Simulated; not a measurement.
HfMg3B2, from a guessed structure to a relaxed one. Symmetry: P6/mmm, No. 191, hexagonal system. The conventional cell has a = 5.394 Å, b = 5.394 Å, c = 3.655 Å, α = 90.00°, β = 90.00°, γ = 120.00°. Nearest to Hf lie 6 B at 3.11 Å and 12 Mg at 3.26 Å. Nearest to Mg lie 4 B at 2.40 Å and 4 Mg at 2.70 Å and 4 Hf at 3.26 Å. B has 6 Mg at 2.40 Å and 3 Hf at 3.11 Å and 3 B at 3.11 Å nearest. Farther neighbours are not listed. The calculation used DFT, PBE, plane-wave PAW, files of the set soft_1, scalar-relativistic, no spin, cell and ions relaxed at zero pressure; PAW set soft_1 (and 1 further level or step), with cutoff 420 eV, 6×6×7 k-mesh, Fermi-Dirac occupations, smearing width 0.05 eV, PAW set soft 1 in one of its runs. The space group, relaxed is P6/mmm, the conventional cell is a = 5.394, b = 5.394, c = 3.655 Å; α = 90.0°, β = 90.0°, γ = 120.0° and the volume per atom is 15.35 Å³ (guess 17.06). It took 2 runs, 9.5 s in all on 4 threads of AMD EPYC 9R14 (Zen 4), shared host (the runs of this entry). HfMg3B2 relaxes to P6/mmm with a = 5.394, b = 5.394 and c = 3.655 Å. The guessed volume was 11 % too large. Bands cross the Fermi level, so it is a metal or semimetal at this level. Spin-orbit coupling is left out, which can matter for elements this heavy.

[Hosts, paths, dates, database ids (printed as entryN), source tags and the programs' standing remarks are cut or masked in the printed files.]
